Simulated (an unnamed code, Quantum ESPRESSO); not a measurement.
# CsKICl (P4/mmm): third-order response, part 2 of 3

Which lines does CsKICl (P4/mmm) show in Raman and infrared spectra?

Quantum ESPRESSO 8.0 development, patched; DFT LDA, scalar-relativistic, plane waves, PseudoDojo norm-conserving pseudopotentials.

So far. Step 2 (A first look): A gap of 3.7 eV opens on this mesh, so the crystal is taken as an insulator; the start stands at -1.7 GPa. Step 4 (Ground state): The cell stands at -0.04 GPa, close enough for phonons. The relaxed cell has a = 4.760, c = 7.131 Å (conventional setting).

## (5) Linear response at Γ

At q = 0 one unit cell holds all displacements; symmetry groups them into irreducible representations that are solved one by one. The response to a field gives ε∞ and the Born charges, which polar modes need. Third-order response adds the Raman tensors.

ph.in

```
phonons
 &inputph
    prefix='x',
    outdir='./tmp',
    fildyn='g.dyn',
    tr2_ph=1.0d-18,
    epsil=.true.,
    lraman=.true.,
    elop=.true.,
 /
0.000000000 0.000000000 0.000000000
```

The run is started by

```bash
> OMP_NUM_THREADS=1 mpirun -n 8 ph.x -nk 8 -in ph.in > ph.out
```

The log of the run:

```text
[banners, grids, parts of the stress and lines that vanish by symmetry left out]
[banner, memory and clock lines left out]
Program PHONON v.8.0dev

[...]
(   1q-points):
[...]
Exchange-correlation= PW
                           (   1   4   0   0   0   0   0)
[...]
kinetic-energy cut-off    =      64.0000  Ry
     charge density cut-off    =     256.0000  Ry
     convergence threshold     =      1.0E-18
[...]
Exchange-correlation= PW
                           (   1   4   0   0   0   0   0)
[...]
q = (   0.0000000   0.0000000   0.0000000 )
     17 Sym.Ops. (with q -> -q+G )
     G cutoff =  524.6918  (  75413 G-vectors)     FFT grid: ( 45, 45, 72)
     number of k points=    18
[...]
Mode symmetry, D_4h(4/mmm) point group:
[...]
Dielectric constant
[...]
End of electric fields calculation
          Dielectric constant in cartesian axis
          (       2.826438677       0.000000000       0.000000000 )
          (       0.000000000       2.826438677       0.000000000 )
          (       0.000000000       0.000000000       2.831737494 )
          Effective charges (d Force / dE) in cartesian axis without acoustic sum rule applied (asr)
           atom    1  K     Mean Z*:        1.12359
      Ex  (        1.16740        0.00000        0.00000 )
      Ey  (        0.00000        1.16740        0.00000 )
      Ez  (        0.00000        0.00000        1.03598 )
           atom    2  Cs    Mean Z*:        1.22288
      Ex  (        1.25463        0.00000        0.00000 )
      Ey  (        0.00000        1.25463        0.00000 )
      Ez  (        0.00000        0.00000        1.15938 )
           atom    3  I     Mean Z*:       -1.08222
      Ex  (       -1.10343        0.00000        0.00000 )
      Ey  (        0.00000       -1.10343        0.00000 )
      Ez  (        0.00000        0.00000       -1.03980 )
           atom    4  Cl    Mean Z*:       -1.28224
      Ex  (       -1.34112        0.00000        0.00000 )
      Ey  (        0.00000       -1.34112        0.00000 )
      Ez  (        0.00000        0.00000       -1.16450 )
          Effective charges Sum: Mean:       -0.01799
[...]
Effective charges (d Force / dE) in cartesian axis with asr applied:
           atom    1  K     Mean Z*:        1.12809
[...]
atom    2  Cs    Mean Z*:        1.22738
[...]
atom    3  I     Mean Z*:       -1.07772
[...]
atom    4  Cl    Mean Z*:       -1.27775
[...]
Dielectric constant from finite-differences
          (       2.826417517       0.000000000       0.000000000 )
          (       0.000000000       2.826417517       0.000000000 )
          (       0.000000000       0.000000000       2.831723103 )
[...]
(       0.000000000       0.000000000       0.000000000 )
          (       0.000000000       0.000000000      -0.000000000 )
          (       0.000000000       0.000000000       0.000000000 )
          (       0.000000000       0.000000000       0.000000000 )
          (       0.000000000       0.000000000       0.000000000 )
          (      -0.000000000       0.000000000       0.000000000 )
          (       0.000000000       0.000000000       0.000000000 )
          (       0.000000000       0.000000000       0.000000000 )
[...]
(       0.000000000       0.000000000       0.000000000 )
          (      -0.000000000       0.000000000       0.000000000 )
          (       0.000000000       0.000000000       0.000000000 )
          (       0.000000000       0.000000000       0.000000000 )
          (       0.000000000       0.000000000       0.000000000 )
[...]
Representation #   1 mode #   1
[...]
End of self-consistent calculation
     Convergence has been achieved
     Representation #   2 mode #   2
[...]
End of self-consistent calculation
     Convergence has been achieved
     Representation #   3 mode #   3
[...]
End of self-consistent calculation
     Convergence has been achieved
     Representation #   4 mode #   4
[...]
End of self-consistent calculation
     Convergence has been achieved
     Representation #   5 modes #   5   6
[...]
End of self-consistent calculation
     Convergence has been achieved
     Representation #   6 modes #   7   8
[...]
End of self-consistent calculation
     Convergence has been achieved
     Representation #   7 modes #   9  10
[...]
End of self-consistent calculation
     Convergence has been achieved
     Representation #   8 modes #  11  12
[...]
End of self-consistent calculation
     Convergence has been achieved
[...]
Dielectric constant in cartesian axis
          (       2.826438677       0.000000000       0.000000000 )
          (       0.000000000       2.826438677       0.000000000 )
          (       0.000000000       0.000000000       2.831737494 )
          Effective charges (d Force / dE) in cartesian axis without acoustic sum rule applied (asr)
           atom    1  K     Mean Z*:        1.12359
      Ex  (        1.16740        0.00000        0.00000 )
      Ey  (        0.00000        1.16740        0.00000 )
      Ez  (        0.00000        0.00000        1.03598 )
           atom    2  Cs    Mean Z*:        1.22288
      Ex  (        1.25463        0.00000        0.00000 )
      Ey  (        0.00000        1.25463        0.00000 )
      Ez  (        0.00000        0.00000        1.15938 )
           atom    3  I     Mean Z*:       -1.08222
      Ex  (       -1.10343        0.00000        0.00000 )
      Ey  (        0.00000       -1.10343        0.00000 )
      Ez  (        0.00000        0.00000       -1.03980 )
           atom    4  Cl    Mean Z*:       -1.28224
      Ex  (       -1.34112        0.00000        0.00000 )
      Ey  (        0.00000       -1.34112        0.00000 )
      Ez  (        0.00000        0.00000       -1.16450 )
          Effective charges Sum: Mean:       -0.01799
[...]
Effective charges (d Force / dE) in cartesian axis with asr applied:
           atom    1  K     Mean Z*:        1.12809
[...]
atom    2  Cs    Mean Z*:        1.22738
[...]
atom    3  I     Mean Z*:       -1.07772
[...]
atom    4  Cl    Mean Z*:       -1.27775
[...]
q = (    0.000000000   0.000000000   0.000000000 )
[...]
freq (    1) =      -2.254591 [THz] =     -75.205058 [cm-1]
     freq (    2) =      -0.013621 [THz] =      -0.454347 [cm-1]
     freq (    3) =      -0.013621 [THz] =      -0.454347 [cm-1]
     freq (    4) =       0.001273 [THz] =       0.042465 [cm-1]
     freq (    5) =       0.662226 [THz] =      22.089490 [cm-1]
     freq (    6) =       0.662226 [THz] =      22.089490 [cm-1]
     freq (    7) =       1.845987 [THz] =      61.575503 [cm-1]
     freq (    8) =       3.149763 [THz] =     105.064801 [cm-1]
     freq (    9) =       3.502744 [THz] =     116.838969 [cm-1]
     freq (   10) =       3.502744 [THz] =     116.838969 [cm-1]
     freq (   11) =       3.901212 [THz] =     130.130415 [cm-1]
     freq (   12) =       3.901212 [THz] =     130.130415 [cm-1]
[...]
Mode symmetry, D_4h(4/mmm) point group:
     freq (   1-   1) =        -75.2  [cm-1]   --> A_2u X_4' M_4'  I
     freq (   2-   3) =         -0.5  [cm-1]   --> E_u  X_5' M_5'  I
     freq (   4-   4) =          0.0  [cm-1]   --> A_2u X_4' M_4'  I
     freq (   5-   6) =         22.1  [cm-1]   --> E_u  X_5' M_5'  I
     freq (   7-   7) =         61.6  [cm-1]   --> A_2u X_4' M_4'  I
     freq (   8-   8) =        105.1  [cm-1]   --> A_2u X_4' M_4'  I
     freq (   9-  10) =        116.8  [cm-1]   --> E_u  X_5' M_5'  I
     freq (  11-  12) =        130.1  [cm-1]   --> E_u  X_5' M_5'  I
```

Read from the output:

```
miss of the charge sum rule                                       : 0.02252 e
largest acoustic frequency at the zone centre before the sum rule : -0.45 cm⁻¹
highest optical zone-centre mode (no LO-TO term)                  : 130.1 cm⁻¹
lowest optical zone-centre mode                                   : -75.21 cm⁻¹
mean high-frequency dielectric constant                           : 2.828
largest Born charge in size (third of the trace)                  : 1.282 e
```

Born charge (rows field, columns displacement), before the sum rule (e), principal values of the symmetric part by kind of site:

| atom | atoms with these values | low | middle | high | mean |
| --- | --- | --- | --- | --- | --- |
| K1 | 1 | 1.04 | 1.17 | 1.17 | 1.12 |
| Cs2 | 1 | 1.16 | 1.25 | 1.25 | 1.22 |
| I3 | 1 | -1.10 | -1.10 | -1.04 | -1.08 |
| Cl4 | 1 | -1.34 | -1.34 | -1.16 | -1.28 |

In full for I3:

```
-1.10  0.00  0.00
 0.00 -1.10  0.00
 0.00  0.00 -1.04
```

High-frequency dielectric tensor:

```
2.83 0.00 0.00
0.00 2.83 0.00
0.00 0.00 2.83
```

The acoustic modes at Γ come out as far as 0.5 cm⁻¹ from zero, where they should vanish, a small numerical error; the Born charges miss their sum rule by 0.023 e, which is fair. The lowest optical mode is imaginary, 75i cm⁻¹, an instability at this level and on this k mesh.

## (6) Zone-centre analysis

A rigid shift of the crystal must cost nothing, but grids and finite bases break this; the acoustic sum rule is imposed before the matrix is diagonalised again. With Born charges the intensities follow; a static dielectric tensor has no meaning with imaginary modes.

dynmat.in

```
 &input
    fildyn='g.dyn',
    asr='crystal',
    fileig='dynmat.eig',
    lperm=.true.,
 /
```

The run is started by

```bash
> dynmat.x -in dynmat.in > dynmat.out
```

The log of the run:

```text
[banner, memory and clock lines left out]
Program DYNMAT v.8.0dev

     Reading Dynamical Matrix from file g.dyn
     ...Force constants read
     ...epsilon and Z* read
     ...Raman cross sections read
     Acoustic Sum Rule: || Z*(ASR) - Z*(orig)|| =    1.653542E-02
     Acoustic Sum Rule: ||dyn(ASR) - dyn(orig)||=    5.240111E-06
     A direction for q was not specified:TO-LO splitting will be absent

     Polarizability (A^3 units)
     multiply by 0.621349 for Clausius-Mossotti correction (not under assume_isolated = 'mt')
        23.485252    0.000000    0.000000
         0.000000   23.485252    0.000000
         0.000000    0.000000   23.553386

     IR activities are in (D/A)^2/amu units

# mode   [cm-1]    [THz]      IR
    1    -75.21   -2.2546    1.5447
    2     -0.00   -0.0000    0.0000
    3      0.00    0.0000    0.0000
    4      0.00    0.0000    0.0000
    5     22.09    0.6622    0.0105
    6     22.09    0.6622    0.0105
    7     61.58    1.8461    0.0047
    8    105.06    3.1498    0.3957
    9    116.84    3.5027    0.9954
   10    116.84    3.5027    0.9954
   11    130.13    3.9012    1.4616
   12    130.13    3.9012    1.4616

Electronic dielectric permittivity tensor (relative, adimensional)
         2.826439    0.000000    0.000000
         0.000000    2.826439    0.000000
         0.000000    0.000000    2.831737

 ... with zone-center polar mode contributions
         5.211053   -0.000000   -0.000000
        -0.000000    5.211053    0.000000
        -0.000000    0.000000    3.321432

[end of the log left out, with the tail of the file of modes that dynmat.x writes under the same name]
```

Unit eigenvectors of the mass-weighted matrix after the sum rule; no LO-TO term. The modes at Γ (shares of kinetic energy by element, %) (negative means imaginary):

| mode | frequency (cm⁻¹) | K % | Cs % | I % | Cl % |
| --- | --- | --- | --- | --- | --- |
| 1 | -75.2 | 52 | 0 | 0 | 48 |
| 2 | 0.0 | 12 | 40 | 38 | 11 |
| 3 | 0.0 | 12 | 40 | 38 | 11 |
| 4 | 0.0 | 12 | 40 | 38 | 11 |
| 5 | 22.1 | 8 | 42 | 42 | 7 |
| 6 | 22.1 | 8 | 42 | 42 | 7 |
| 7 | 61.6 | 35 | 6 | 17 | 41 |
| 8 | 105.1 | 1 | 54 | 45 | 0 |
| 9 | 116.8 | 2 | 18 | 1 | 79 |
| 10 | 116.8 | 2 | 18 | 1 | 79 |
| 11 | 130.1 | 78 | 0 | 18 | 3 |
| 12 | 130.1 | 78 | 0 | 18 | 3 |

Displacements in mode 1 (-75.2 cm⁻¹), the largest set to 1:
```
K1   0.00  0.00  0.99
Cs2  0.00  0.00  0.00
I3   0.00  0.00 -0.03
Cl4  0.00  0.00 -1.00
```

Displacements in mode 8 (105.1 cm⁻¹), the largest set to 1:
```
K1   0.00  0.00 -0.23
Cs2  0.00  0.00  1.00
I3   0.00  0.00 -0.93
Cl4  0.00  0.00 -0.14
```

Degenerate modes summed, no LO-TO term; imaginary modes left out. Infrared lines, with heights relative to the strongest:

| position (cm⁻¹) | lines merged | IR intensity, relative |
| --- | --- | --- |
| 22 | 2 | 0.7 |
| 62 | 1 | 0.2 |
| 105 | 1 | 14 |
| 117 | 2 | 68 |
| 130 | 2 | 100 |

The rule moves no optical mode by more than 0.1 cm⁻¹.

## (7) Sum rules set otherwise: a sum rule for molecules or wires on a crystal

This rule also removes rotations, which suits molecules and not a crystal; it is tried to see the harm.

dynmat.in

```
 &input
    fildyn='g.dyn',
    asr='zero-dim',
    fileig='dynmat.eig',
    lperm=.true.,
 /
```

The run is started by

```bash
> dynmat.x -in dynmat.in > dynmat.out
```

The log of the run:

```text
[banner, memory and clock lines left out]
Program DYNMAT v.8.0dev

     Reading Dynamical Matrix from file g.dyn
     ...Force constants read
     ...epsilon and Z* read
     ...Raman cross sections read
     Warning: this looks like a crystal, not a molecule in a box: use asr = 'crystal'
     Acoustic Sum Rule: || Z*(ASR) - Z*(orig)|| =    2.731440E-02
     Acoustic Sum Rule: ||dyn(ASR) - dyn(orig)||=    6.824834E-02
     Message from routine dynmat:
     WARNING: the charges keep any dipole. Ignore the strengths of the modes set to zero; with q typed a rigid rotation may get a frequency
     A direction for q was not specified:TO-LO splitting will be absent

     Polarizability (A^3 units)
     multiply by 0.621349 for Clausius-Mossotti correction (not under assume_isolated = 'mt')
        23.485252    0.000000    0.000000
         0.000000   23.485252    0.000000
         0.000000    0.000000   23.553386

     IR activities are in (D/A)^2/amu units

# mode   [cm-1]    [THz]      IR
    1    -75.23   -2.2553    1.5514
    2     -0.00   -0.0000    0.0007
    3     -0.00   -0.0000    0.0014
    4      0.00    0.0000    0.0006
    5      0.00    0.0000    0.0013
    6      0.00    0.0000    0.0018
    7      0.00    0.0000    0.0094
    8     43.42    1.3017    0.0325
    9    104.66    3.1376    0.4030
   10    116.40    3.4894    1.1552
   11    119.21    3.5739    2.4544
   12    128.58    3.8548    1.2682

Electronic dielectric permittivity tensor (relative, adimensional)
         2.826439    0.000000    0.000000
         0.000000    2.826439    0.000000
         0.000000    0.000000    2.831737

 ... with zone-center polar mode contributions
         5.141446    0.035476    0.066767
         0.035476    5.141446    0.066767
         0.066767    0.066767    3.332372

[end of the log left out, with the tail of the file of modes that dynmat.x writes under the same name]
```

The run ended normally, but on settings that are not sound.

The fault: a sum rule for molecules or wires on a crystal; 3 optical modes are projected out to zero frequency, as if they were rotations.

For a crystal the rule has to be 'simple' or 'crystal'.

Zone-centre frequencies as printed; negative means imaginary. Modes:

| mode | frequency (cm⁻¹) |
| --- | --- |
| 1 | -75.23 |
| 2 | 0 |
| 3 | 0 |
| 4 | 0 |
| 5 | 0 |
| 6 | 0 |
| 7 | 0 |
| 8 | 43.42 |
| 9 | 104.7 |
| 10 | 116.4 |
| 11 | 119.2 |
| 12 | 128.6 |

## (8) Sum rules set otherwise (asr no)

Without the rule the raw error of the acoustic modes shows.

dynmat.in

```
 &input
    fildyn='g.dyn',
    asr='no',
    fileig='dynmat.eig',
    lperm=.true.,
 /
```

The run is started by

```bash
> dynmat.x -in dynmat.in > dynmat.out
```

The log of the run:

```text
[banner, memory and clock lines left out]
Program DYNMAT v.8.0dev

     Reading Dynamical Matrix from file g.dyn
     ...Force constants read
     ...epsilon and Z* read
     ...Raman cross sections read
     A direction for q was not specified:TO-LO splitting will be absent

     Polarizability (A^3 units)
     multiply by 0.621349 for Clausius-Mossotti correction (not under assume_isolated = 'mt')
        23.485252    0.000000    0.000000
         0.000000   23.485252    0.000000
         0.000000    0.000000   23.553386

     IR activities are in (D/A)^2/amu units

# mode   [cm-1]    [THz]      IR
    1    -75.21   -2.2546    1.5448
    2     -0.45   -0.0136    0.0000
    3     -0.45   -0.0136    0.0000
    4      0.05    0.0014    0.0000
    5     22.09    0.6622    0.0105
    6     22.09    0.6622    0.0105
    7     61.58    1.8460    0.0050
    8    105.06    3.1498    0.3960
    9    116.84    3.5027    1.0022
   10    116.84    3.5027    1.0022
   11    130.13    3.9012    1.4566
   12    130.13    3.9012    1.4566

Electronic dielectric permittivity tensor (relative, adimensional)
         2.826439    0.000000    0.000000
         0.000000    2.826439    0.000000
         0.000000    0.000000    2.831737

 ... with zone-center polar mode contributions
         5.213953   -0.000000    0.000000
        -0.000000    5.213953   -0.000000
         0.000000   -0.000000    3.322515

[end of the log left out, with the tail of the file of modes that dynmat.x writes under the same name]
```

Zone-centre frequencies as printed; negative means imaginary. Modes:

| mode | frequency (cm⁻¹) |
| --- | --- |
| 1 | -75.21 |
| 2 | -0.45 |
| 3 | -0.45 |
| 4 | 0.05 |
| 5 | 22.09 |
| 6 | 22.09 |
| 7 | 61.58 |
| 8 | 105.1 |
| 9 | 116.8 |
| 10 | 116.8 |
| 11 | 130.1 |
| 12 | 130.1 |

Against the first rule no mode moves by more than 0.5 cm⁻¹.

## (9) The LO-TO splitting (1 0 0)

A longitudinal polar mode sets up a macroscopic field that stiffens it; the term hangs on the direction from which q goes to zero.

dynmat.in

```
 &input
    fildyn='g.dyn',
    asr='crystal',
    fileig='dynmat.eig',
    q(1)=1.0,
    q(2)=0.0,
    q(3)=0.0,
 /
```

The run is started by

```bash
> dynmat.x -in dynmat.in > dynmat.out
```

The log of the run:

```text
[banner, memory and clock lines left out]
Program DYNMAT v.8.0dev

     Reading Dynamical Matrix from file g.dyn
     ...Force constants read
     ...epsilon and Z* read
     ...Raman cross sections read
     Acoustic Sum Rule: || Z*(ASR) - Z*(orig)|| =    1.653542E-02
     Acoustic Sum Rule: ||dyn(ASR) - dyn(orig)||=    5.240111E-06

     Polarizability (A^3 units)
     multiply by 0.621349 for Clausius-Mossotti correction (not under assume_isolated = 'mt')
        23.485252    0.000000    0.000000
         0.000000   23.485252    0.000000
         0.000000    0.000000   23.553386

     IR activities are in (D/A)^2/amu units

# mode   [cm-1]    [THz]      IR
    1    -75.21   -2.2546    1.5447
    2     -0.00   -0.0000    0.0000
    3     -0.00   -0.0000    0.0000
    4      0.00    0.0000    0.0000
    5     22.09    0.6622    0.0105
    6     22.71    0.6807    0.0033
    7     61.58    1.8461    0.0047
    8    105.06    3.1498    0.3957
    9    116.84    3.5027    0.9954
   10    121.54    3.6435    0.0414
   11    130.13    3.9012    1.4616
   12    165.26    4.9543    2.4227

[end of the log left out, with the tail of the file of modes that dynmat.x writes under the same name]
```

Read from the output:

```
highest mode moved by the LO-TO term : 165.3 cm⁻¹
```

Zone-centre frequencies as printed; negative means imaginary. Modes:

| mode | frequency (cm⁻¹) |
| --- | --- |
| 1 | -75.21 |
| 2 | 0 |
| 3 | 0 |
| 4 | 0 |
| 5 | 22.09 |
| 6 | 22.71 |
| 7 | 61.58 |
| 8 | 105.1 |
| 9 | 116.8 |
| 10 | 121.5 |
| 11 | 130.1 |
| 12 | 165.3 |

The field moves 3 modes; the highest of them now lies at 165 cm⁻¹, where the highest that moved away lay at 130.

## (10) Modes along a direction of q (0 0 1)

dynmat.in

```
 &input
    fildyn='g.dyn',
    asr='crystal',
    fileig='dynmat.eig',
    q(1)=0.0,
    q(2)=0.0,
    q(3)=1.0,
 /
```

The run is started by

```bash
> dynmat.x -in dynmat.in > dynmat.out
```

The log of the run:

```text
[banner, memory and clock lines left out]
Program DYNMAT v.8.0dev

     Reading Dynamical Matrix from file g.dyn
     ...Force constants read
     ...epsilon and Z* read
     ...Raman cross sections read
     Acoustic Sum Rule: || Z*(ASR) - Z*(orig)|| =    1.653542E-02
     Acoustic Sum Rule: ||dyn(ASR) - dyn(orig)||=    5.240111E-06

     Polarizability (A^3 units)
     multiply by 0.621349 for Clausius-Mossotti correction (not under assume_isolated = 'mt')
        23.485252    0.000000    0.000000
         0.000000   23.485252    0.000000
         0.000000    0.000000   23.553386

     IR activities are in (D/A)^2/amu units

# mode   [cm-1]    [THz]      IR
    1     -0.00   -0.0000    0.0000
    2      0.00    0.0000    0.0000
    3      0.00    0.0000    0.0000
    4     21.03    0.6306    1.0119
    5     22.09    0.6622    0.0105
    6     22.09    0.6622    0.0105
    7     61.94    1.8569    0.0190
    8    116.84    3.5027    0.9954
    9    116.84    3.5027    0.9954
   10    118.16    3.5425    0.9143
   11    130.13    3.9012    1.4616
   12    130.13    3.9012    1.4616

[end of the log left out, with the tail of the file of modes that dynmat.x writes under the same name]
```

This step gave:

```
highest mode moved by the LO-TO term : 118.2 cm⁻¹
```

Zone-centre frequencies as printed; negative means imaginary. Modes:

| mode | frequency (cm⁻¹) |
| --- | --- |
| 1 | 0 |
| 2 | 0 |
| 3 | 0 |
| 4 | 21.03 |
| 5 | 22.09 |
| 6 | 22.09 |
| 7 | 61.94 |
| 8 | 116.8 |
| 9 | 116.8 |
| 10 | 118.2 |
| 11 | 130.1 |
| 12 | 130.1 |

The field moves 3 modes; the highest of them now lies at 118 cm⁻¹, where the highest that moved away lay at 105.

(Part 2 of 3 ends here.)

[Host names and launcher messages were left out of these logs when they were recorded.]

[Logs are printed without paths, hosts, clocks, repeated set-up lines and the standing remarks that a program may print on its own settings, such as how far it seeks lower states.]

[Hosts, paths, dates, database ids (printed as entryN), source tags and the programs' standing remarks are cut or masked in the printed files.]
